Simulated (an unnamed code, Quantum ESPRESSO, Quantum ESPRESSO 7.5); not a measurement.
# honeycomb SiGe, 1 layer in an electric field

Aim: how honeycomb SiGe, 1 layer screens a field along its normal, and what the field does to its bands.

Program: Quantum ESPRESSO 7.5. Level of theory: plane-wave DFT, PBE, GBRV ultrasoft pseudopotentials (geometry and cross-check by the unnamed code with PAW datasets; geometry under PBE). Results are calculated unless marked as measured.

## Step 1: Set-up

The cell holds 2 atoms: 1 Ge and 1 Si. Its edges and angles: a = 3.950 Å, b = 3.950 Å, c = 17.580 Å, α = 90.0°, β = 90.0°, γ = 120.0°. It derives from SiGe. Vacuum lies along c.

As a file:

```cif
data_structure
_symmetry_space_group_name_H-M 'P 1'
_symmetry_Int_Tables_number 1
_cell_length_a 3.9500
_cell_length_b 3.9500
_cell_length_c 17.5800
_cell_angle_alpha 90.000
_cell_angle_beta 90.000
_cell_angle_gamma 120.000
_cell_volume 237.54
loop_
_atom_site_label
_atom_site_type_symbol
_atom_site_fract_x
_atom_site_fract_y
_atom_site_fract_z
_atom_site_occupancy
Ge1 Ge 0.66667 0.33333 0.48350 1
Si2 Si 0.33333 0.66667 0.51650 1
```

This sheet is a model structure: its symmetry is held, and its stability is not tested here.

## Step 2: Geometry from the unnamed code

The geometry comes first, from a plane-wave PAW code, so that the later runs on this slab share one structure.

Input file input.yaml:

```yaml
crystal:
  lattice:
    - [3.95, 0.0, 0.0]
    - [-1.975, 3.4208003449, 0.0]
    - [0.0, 0.0, 17.58]
  atoms:
    - { symbol: Ge, position: [0.6666666667, 0.3333333333, 0.4835039818] }
    - { symbol: Si, position: [0.3333333333, 0.6666666667, 0.5164960182] }
kpoints:
  mp_grid: { grid: [12, 12, 1] }
hamiltonian:
  xc: pbe
scf:
  occupations: { method: fermi_dirac, width: 0.05 }
  convergence: { dr2_threshold: 1.0e-08 }
efield:
  axis: 3
  dipole_correction: true
  ramp_position: 0.97
  ramp_width: 0.04
relax:
  f_tol: 0.01
  cell: { fix: [c, alpha, beta] }
output:
  write_potential: true
  write_density: true
  volumetric_format: npy
```

The run is started by

```sh
$ dft run input.yaml --threads 4 --pin off --max-ram 8192MiB --backend cpu --events-out ev --progress --plain --runs-dir out
```

Numbers of over 12 decimals in the logs are rounded to 6 here.

The log of the run:

```text
Warning: relax.cell: scf.convergence.dr2_threshold = 1e-8 eV is looser than the 2e-10 eV advised for a relaxation that steers and ends on the stress (1e-10 eV for each atom of the cell: 2). What an SCF threshold leaves in a stress goes as its square root, and in the free energy as the threshold itself, and one threshold admits the most on a small cell: [figures from the program's tests cut] Set scf.convergence.dr2_threshold to 2e-10 eV or tighter. The threshold is an SCF's pass mark: one that does not reach it within its budget of iterations ends unconverged, or closes short of it on a stop that the run arms, and scf.convergence.dr2_threshold's page says what that costs each kind of run
Engine: dft, aarch64-unknown-linux-gnu
Pseudopotentials: kind: paw
Pseudopotential: Ge, paw, valence charge 14, recommended cutoff 420 eV (normal), Ge.paw
Pseudopotential: Si, paw, valence charge 4, recommended cutoff 420 eV (normal), Si.paw
Functional definition: PBE
  parameter kappa = 0.804
  parameter beta = 0.066725
  exchange = pbe_x(kappa = kappa, mu = beta*pi^2/3)
  correlation = pbe_c(beta = beta)
Crystal: 2 atoms, lattice volume = 237.544 Å³
Basis set: ecut = 420 eV, 4715 PW (Γ), exchange–correlation on 54×54×240 points (8 copies of the dense FFT grid, shifted against one another)
Bands: 13, of which v1, the nominal top of the filled ones, is band 9 counted from 1 (8 counted from 0)
Symmetry: 6 space group operations
Space group: P3m1 (ITA 156), of the structure as read, at distance tolerance 6.2e-5 Å
k-points: 19 of 144 (time reversal used)
Non-local potential: Ge, projectors of the file, l = 0: 2, l = 1: 2, l = 2: 3, l = 3: 1
Non-local potential: Si, projectors of the file, l = 0: 2, l = 1: 2, l = 2: 2
PAW form: soft (Blöchl's): semilocal exchange-correlation on the pseudo side does not see the compensation charge
PAW one-centre angular grid: Ge, 590 points (default); XC on 64 Gauss nodes
PAW one-centre angular grid: Si, 110 points (default); XC on 64 Gauss nodes
Initial density: superposition of atomic densities (neutral atoms: chi_scale 0, normalization atom), corrected by the library's trained network
Initial wavefunctions: pseudopotential atomic-orbital guess
Functional: x = pbe(κ = 0.804, μ = 0.219515), c = pbe(β = 0.066725)
SCF iter   1: F=—  HF=-4929.618285 eV  |F-HF|=—  |Δ(HF+E_count)|=         —  Δρ=8.61e-4  dr2=3.05e-3  ethr=1.77e-3  p=-0.016 e·Å  D=-1.26e-2 V/Å  ΔV_dip=0.22 eV  dr2_dipole=2.32e-4  V_vac-E_F(+/−)=4.68/4.46 eV  ⟨swp⟩=6.8  Hψ=1696  notcnv=0
efield: sawtooth ramp at fractional position 0.9700 (set: `efield.ramp_position`, or a place that a band, a saddle search or an elastic batch's reference lends), width 0.0400; the density the first Hamiltonian is built on has a dipole p = -0.016 e·Å; the dipole correction subtracts the counter field D = -1.26e-2 V/Å, which shifts the + side's vacuum level by +0.22 eV against the − side's; the planar-averaged density in the ramp window peaks in size at 1.1e-5 e/Å³
preconditioner: auto → LDOS  [metal: Δε(μ)=0.007 eV  Ē_g=8.455 eV  σ=0.050 eV  W_gap=0.04  n_scr=8 (ndim 8)  ℏωp=6.8 eV  f_vac=0.725  D(μ)=0.28/eV (n_scr^D=2)  β→1.0]
SCF iter   2: F=—  HF=-4929.620083 eV  |F-HF|=—  |Δ(HF+E_count)|=   1.80e-3  Δρ=5.23e-4  dr2=2.02e-3  ethr=1.70e-5  p=-0.003 e·Å  D=-1.97e-3 V/Å  ΔV_dip=0.03 eV  dr2_dipole=3.56e-4  V_vac-E_F(+/−)=4.56/4.52 eV  ⟨swp⟩=2.3  Hψ=652  notcnv=0
SCF iter   3: F=—  HF=-4929.619729 eV  |F-HF|=—  |Δ(HF+E_count)|=   3.54e-4  Δρ=2.41e-4  dr2=7.15e-4  ethr=1.12e-5  p=-0.011 e·Å  D=-8.10e-3 V/Å  ΔV_dip=0.14 eV  dr2_dipole=1.25e-4  V_vac-E_F(+/−)=4.61/4.47 eV  ⟨swp⟩=2.1  Hψ=481  notcnv=0
SCF iter   4: F=—  HF=-4929.619623 eV  |F-HF|=—  |Δ(HF+E_count)|=   1.06e-4  Δρ=6.57e-5  dr2=4.29e-5  ethr=3.97e-6  p=-0.008 e·Å  D=-6.46e-3 V/Å  ΔV_dip=0.11 eV  dr2_dipole=7.53e-6  V_vac-E_F(+/−)=4.60/4.48 eV  ⟨swp⟩=1.7  Hψ=263  notcnv=0
SCF iter   5: F=—  HF=-4929.619619 eV  |F-HF|=—  |Δ(HF+E_count)|=   3.55e-6  Δρ=1.49e-5  dr2=2.17e-6  ethr=2.38e-7  p=-0.008 e·Å  D=-6.03e-3 V/Å  ΔV_dip=0.11 eV  dr2_dipole=3.86e-7  V_vac-E_F(+/−)=4.59/4.49 eV  ⟨swp⟩=2.0  Hψ=407  notcnv=0
SCF iter   6: F=—  HF=-4929.619623 eV  |F-HF|=—  |Δ(HF+E_count)|=   3.30e-6  Δρ=3.88e-6  dr2=4.17e-8  ethr=1.21e-8  p=-0.008 e·Å  D=-5.90e-3 V/Å  ΔV_dip=0.10 eV  dr2_dipole=2.40e-10  V_vac-E_F(+/−)=4.59/4.49 eV  ⟨swp⟩=2.4  Hψ=316  notcnv=0
SCF iter   7: F=-4929.619623 eV  HF=-4929.619623 eV  |F-HF|=1.71e-8  |Δ(HF+E_count)|=   1.79e-8  Δρ=1.02e-6  dr2=2.68e-9  ethr=5.56e-11  p=-0.008 e·Å  D=-5.90e-3 V/Å  ΔV_dip=0.10 eV  dr2_dipole=3.96e-11  V_vac-E_F(+/−)=4.59/4.49 eV  ⟨swp⟩=9.2  Hψ=1511  notcnv=0
SCF 1 converged in 7 iterations: F = -4929.619623 eV  dr2 = 2.68e-9
  greatest PAW one-centre occupation: 0.998 electrons in one spin orbital (limit 2), on the Ge atom at site 0 (counted from 0), in its partial waves of l = 2
relax step   1: F+E_penalty+E_count = -4929.61962256 eV  Δ(F+E_penalty+E_count) = +0.000e0 eV  max|allowed force component| = 1.548e-2 eV/Å  Δτ_max = 0.0000 Å  P = -0.074 GPa  Ω = 237.544 Å³  fix = [c, alpha, beta]  reactions: c -0.006 GPa  (7 SCF iters, accepted)
Crystal: 2 atoms, lattice volume = 236.854 Å³
Basis set: ecut = 420 eV, 4679 PW (Γ), exchange–correlation on 54×54×240 points (8 copies of the dense FFT grid, shifted against one another)
Initial density: handed on by an earlier stage of this run
Initial wavefunctions: those handed on with the density
iter 1 solved again at ethr=2.46e-7 eV; its pass at ethr=3.10e-3 eV (dr2=4.43e-5 eV) is discarded
SCF iter   1: F=—  HF=-4929.619948 eV  |F-HF|=—  |Δ(HF+E_count)|=         —  Δρ=9.50e-5  dr2=4.73e-5  ethr=2.46e-7  p=-0.008 e·Å  D=-5.90e-3 V/Å  ΔV_dip=0.10 eV  dr2_dipole=1.36e-7  V_vac-E_F(+/−)=4.60/4.50 eV  ⟨swp⟩=2.1  Hψ=1762  notcnv=0
efield: sawtooth ramp at fractional position 0.9700 (set: `efield.ramp_position`, or a place that a band, a saddle search or an elastic batch's reference lends), width 0.0400; the density the first Hamiltonian is built on has a dipole p = -0.008 e·Å; the dipole correction subtracts the counter field D = -5.90e-3 V/Å, which shifts the + side's vacuum level by +0.10 eV against the − side's; the planar-averaged density in the ramp window peaks in size at 9.6e-6 e/Å³
preconditioner: auto → LDOS  [metal: Δε(μ)=0.005 eV  Ē_g=8.479 eV  σ=0.050 eV  W_gap=0.02  n_scr=8 (ndim 8)  ℏωp=6.8 eV  f_vac=0.718  D(μ)=0.28/eV (n_scr^D=2)  β→1.0]
[...]
efield: sawtooth ramp at fractional position 0.9700 (set: `efield.ramp_position`, or a place that a band, a saddle search or an elastic batch's reference lends), width 0.0400; the density the first Hamiltonian is built on has a dipole p = -0.008 e·Å; the dipole correction subtracts the counter field D = -5.85e-3 V/Å, which shifts the + side's vacuum level by +0.10 eV against the − side's; the planar-averaged density in the ramp window peaks in size at 9.6e-6 e/Å³
preconditioner: auto → LDOS  [metal: Δε(μ)=0.005 eV  Ē_g=8.487 eV  σ=0.050 eV  W_gap=0.02  n_scr=8 (ndim 8)  ℏωp=6.8 eV  f_vac=0.718  D(μ)=0.28/eV (n_scr^D=2)  β→1.0]
SCF iter   2: F=—  HF=-4929.620015 eV  |F-HF|=—  |Δ(HF+E_count)|=   4.08e-6  Δρ=2.45e-5  dr2=2.37e-6  ethr=5.28e-8  p=-0.008 e·Å  D=-5.80e-3 V/Å  ΔV_dip=0.10 eV  dr2_dipole=1.10e-9  V_vac-E_F(+/−)=4.59/4.48 eV  ⟨swp⟩=3.0  Hψ=443  notcnv=0
SCF iter   3: F=—  HF=-4929.620015 eV  |F-HF|=—  |Δ(HF+E_count)|=   5.45e-7  Δρ=3.45e-6  dr2=6.48e-8  ethr=1.32e-8  p=-0.008 e·Å  D=-5.81e-3 V/Å  ΔV_dip=0.10 eV  dr2_dipole=6.72e-9  V_vac-E_F(+/−)=4.59/4.48 eV  ⟨swp⟩=2.0  Hψ=324  notcnv=0
SCF iter   4: F=—  HF=-4929.620015 eV  |F-HF|=—  |Δ(HF+E_count)|=   4.77e-9  Δρ=1.69e-6  dr2=3.41e-8  ethr=5.56e-11  p=-0.008 e·Å  D=-5.83e-3 V/Å  ΔV_dip=0.10 eV  dr2_dipole=5.82e-9  V_vac-E_F(+/−)=4.59/4.48 eV  ⟨swp⟩=9.5  Hψ=1484  notcnv=0
SCF iter   5: F=-4929.620015 eV  HF=-4929.620015 eV  |F-HF|=8.82e-11  |Δ(HF+E_count)|=  5.25e-10  Δρ=3.77e-7  dr2=1.07e-9  ethr=5.56e-11  p=-0.008 e·Å  D=-5.82e-3 V/Å  ΔV_dip=0.10 eV  dr2_dipole=1.41e-10  V_vac-E_F(+/−)=4.59/4.48 eV  ⟨swp⟩=7.0  Hψ=1402  notcnv=0
SCF 3 converged in 5 iterations: F = -4929.620015 eV  dr2 = 1.07e-9
relax step   3: F+E_penalty+E_count = -4929.62001458 eV  Δ(F+E_penalty+E_count) = -7.556e-5 eV  max|allowed force component| = 2.559e-3 eV/Å  Δτ_max = 0.0011 Å  P = -0.001 GPa  Ω = 236.483 Å³  energy of the carried Pulay correction = +2.868e-5 eV  fix = [c, alpha, beta]  reactions: c -0.001 GPa  (5 SCF iters, accepted)
Initial wavefunctions: pseudopotential atomic-orbital guess (no wavefunctions were taken with the density)
iter 1 solved again at ethr=6.42e-7 eV; its pass at ethr=3.10e-3 eV (dr2=1.16e-4 eV) is discarded
SCF iter   1: F=—  HF=-4929.619977 eV  |F-HF|=—  |Δ(HF+E_count)|=         —  Δρ=1.69e-6  dr2=2.15e-9  ethr=6.42e-7  p=-0.008 e·Å  D=-5.82e-3 V/Å  ΔV_dip=0.10 eV  dr2_dipole=7.98e-11  V_vac-E_F(+/−)=4.59/4.48 eV  ⟨swp⟩=3.4  Hψ=2444  notcnv=0
efield: sawtooth ramp at fractional position 0.9700 (set: `efield.ramp_position`, or a place that a band, a saddle search or an elastic batch's reference lends), width 0.0400; the density the first Hamiltonian is built on has a dipole p = -0.008 e·Å; the dipole correction subtracts the counter field D = -5.82e-3 V/Å, which shifts the + side's vacuum level by +0.10 eV against the − side's; the planar-averaged density in the ramp window peaks in size at 9.6e-6 e/Å³
eigensolver tolerance schedule: the retry pair's looser diagonalisation over-reported the residual by 53880.58 of it (diagonalisation noise at an unbounded share of the residual, at the tolerance the schedule requests for it); recorded, not acted on — ethr = c·dr2/N_el stays at c = 1.0e-1
preconditioner: auto → LDOS  [metal: Δε(μ)=0.005 eV  Ē_g=8.485 eV  σ=0.050 eV  W_gap=0.02  n_scr=8 (ndim 8)  ℏωp=6.8 eV  f_vac=0.718  D(μ)=0.28/eV (n_scr^D=2)  β→1.0]
SCF iter   2: F=—  HF=-4929.619985 eV  |F-HF|=—  |Δ(HF+E_count)|=   8.40e-6  Δρ=1.02e-6  dr2=2.70e-9  ethr=1.19e-11  p=-0.008 e·Å  D=-5.82e-3 V/Å  ΔV_dip=0.10 eV  dr2_dipole=1.15e-10  V_vac-E_F(+/−)=4.59/4.48 eV  ⟨swp⟩=13.6  Hψ=2100  notcnv=0
SCF iter   3: F=-4929.619985 eV  HF=-4929.619985 eV  |F-HF|=3.46e-10  |Δ(HF+E_count)|=  7.01e-10  Δρ=3.83e-7  dr2=5.17e-10  ethr=1.19e-11  p=-0.008 e·Å  D=-5.82e-3 V/Å  ΔV_dip=0.10 eV  dr2_dipole=3.17e-11  V_vac-E_F(+/−)=4.59/4.48 eV  ⟨swp⟩=6.0  Hψ=1471  notcnv=0
SCF 4 converged in 3 iterations: F = -4929.619985 eV  dr2 = 5.17e-10
relax step   4: F+E_penalty+E_count = -4929.61998490 eV  Δ(F+E_penalty+E_count) = +2.968e-5 eV  max|allowed force component| = 2.561e-3 eV/Å  Δτ_max = 0.0000 Å  P = -0.001 GPa  Ω = 236.483 Å³  fix = [c, alpha, beta]  reactions: c -0.001 GPa  stress off target by 6.09e-4 GPa on what of the cell is left free  SCF on the basis re-selected at this cell (its energy is not comparable with the rows above)  (3 SCF iters)
basis re-selected at this cell: Δ(F+E_penalty+E_count) = +2.968e-5 eV, ΔP = -0.000 GPa vs the last step (what re-selecting the basis moved, of the pressure what is left beyond the Pulay correction that the steps carried, after the strain that the cell walked since its last selection, with what the two solves' SCF thresholds leave and, on support functions, any second-order correction that the steps lacked; it is no m [...]
WARN: The input density's exchange-correlation potential varies sharply where the density is thin. Do not read a vacuum level from v_tot or v_xc, or from such a field of the output density. On a cell that repeats whose density bears no net charge and no dipole along the vacuum's axis use v_es (v_loc + v_h of the components); under efield.dipole_correction with no amplitude use v_es + v_field, which holds any external [...]
SCF converged after 3 iterations
Free energy (F): -4929.619985 eV
Harris-Foulkes:  -4929.619985 eV  (|F-HF|=3.46e-10)
Internal energy: -4929.618054 eV  (E = F + TS)
E sigma→0 (E₀):  -4929.619020 eV
Entropy (-TS):   -0.001931 eV (-0.965 meV/atom)
Fermi energy:    -2.370343 eV
Dipole field:    D = -0.005814 V/Å  (p = -0.007598 e·Å, saw-weighted, corrected)
Work function:   Φ+ = 4.5868 eV   Φ− = 4.4847 eV
Levels:          The Fermi level and band energies are counted from a zero that moves with the ramp; work functions are not
--- Per-component energies (eV) ---
  E_band       = -325.810269
  E_kinetic    = 148.765349
  E_local      = -7633.307047  (includes V_loc(G=0)·N_el)
  E_nonlocal   = 443.995334
  E_hartree    = 3568.736826
  E_xc         = -128.975173
  E_vxc        = -108.798671  (∫ρ·V_xc dr)
  E_paw        = -2531.674745  (= ΣΔE_a)
  E_vpaw       = -313.941833  (= ΣTr[D̂ρ^β])
  E_aug_tail   = 0.000331  (compensation charges beyond the density's cutoff)
  E_efield     = 0.000022  (sawtooth field / dipole correction)
  E_vefield    = 0.001595  (∫n·V_field dr)
  E_ewald      = 1202.841047
  E_smearing   = -0.001931  (= −TS)
  E_closure    = 0.000000  (closes the sum)
  Σ components = -4929.619985   (vs F -4929.619985, Δ=0.00e0)
--- Forces (eV/Å), atoms counted from 1 ---
  atom   1  Ge    -0.00000000     0.00000000     0.00255620
  atom   2  Si     0.00000000    -0.00000000    -0.00256579
  max |Σ_I F_I| component: 9.58e-6 eV/Å
--- Stress (GPa, compression-positive) ---
       -0.000609      -0.000000      -0.000000
       -0.000000      -0.000609      -0.000000
        0.000000      -0.000000      -0.000978
  P = ⅓ Tr σ = -0.0007 GPa (-0.007 kbar)
--- Band table (eV; the first three rows and the last of 19) ---
  k-point 0: bands = [... 5 lower, -13.6271, -5.6255, -3.2143, -3.2143, -1.2496, 0.0648, 1.0968, 1.0968]
  k-point 1: bands = [... 5 lower, -13.5489, -5.6141, -3.9565, -3.3690, -0.5985, 0.1126, 1.0776, 1.3961]
  k-point 2: bands = [... 5 lower, -13.3161, -5.9122, -4.7657, -3.7241, -0.2710, 0.1906, 1.6961, 2.1714]
  k-point 18: bands = [... 5 lower, -10.8745, -9.9752, -6.5047, -2.3728, -2.3679, 1.8633, 3.6646, 4.1202]
--- Relaxed structure (3 steps of the walk, 3 accepted, 1 SCFs on fresh bases) ---
  F+E_penalty+E_count = -4929.61998490 eV   max|allowed force component| = 2.561e-3 eV/Å   (the final SCF, on the basis selected at the relaxed cell)
  cell:  # Å, volume = 236.4828 Å³
    - [3.941169, 0.0, 0]
    - [-1.970584, 3.413152, 0]
    - [0, 0, 17.58]
  atoms:
    - { symbol: Ge, position: [0.666667, 0.333333, 0.483517] }
    - { symbol: Si, position: [0.333333, 0.666667, 0.516483] }
```

It took 4.5 s on 4 threads of Arm Neoverse V2, shared host; peak memory 0.48 GiB.

Relaxation path:

```
step  energy less that of the first step (eV)  largest force component (eV/Å)  pressure (GPa)  volume (Å³)
   1                                   0.0000                          0.0155           -0.07       237.54
   2                                  -0.0003                          0.0128           -0.03       236.85
   3                                  -0.0004                          0.0026            0.00       236.48
  4*                                  -0.0004                          0.0026            0.00       236.48
```

Relaxation steps marked * repeat the geometry before them on a plane-wave basis chosen anew for their cell, so energy and pressure can jump there.

```
cell as run  before  after  change
      a (Å)   3.950  3.941  -0.2 %
      b (Å)   3.950  3.941  -0.2 %
```

The relaxed structure:

```cif
data_structure
_symmetry_space_group_name_H-M 'P 1'
_symmetry_Int_Tables_number 1
_cell_length_a 3.9412
_cell_length_b 3.9412
_cell_length_c 17.5800
_cell_angle_alpha 90.000
_cell_angle_beta 90.000
_cell_angle_gamma 120.000
_cell_volume 236.48
loop_
_atom_site_label
_atom_site_type_symbol
_atom_site_fract_x
_atom_site_fract_y
_atom_site_fract_z
_atom_site_occupancy
Ge1 Ge 0.66667 0.33333 0.48352 1
Si2 Si 0.33333 0.66667 0.51648 1
```

Read from the output:

```
free energy                     : -4929.6200 eV
energy at zero smearing         : -4929.6190 eV
smearing term TS                : 0.001931 eV
Fermi energy                    : -2.370 eV
gap by band count               : 0.004846 eV
symmetry operations             : 6
work function of the upper face : 4.587 eV
work function of the lower face : 4.485 eV
dipole along the normal         : -0.007598 e·Å
```

[end of part 1 of 6]

[Logs are printed without paths, hosts, clocks, repeated set-up lines and the standing remarks that a program may print on its own settings, such as how far it seeks lower states.]

[Hosts, paths, dates, database ids (printed as entryN), source tags and the programs' standing remarks are cut or masked in the printed files.]

[Maps of the electrostatic potential energy from the unnamed code leave out the sawtooth potential of an applied field or a dipole correction, so their vacuum need not be flat; planar profiles and work functions include it.]
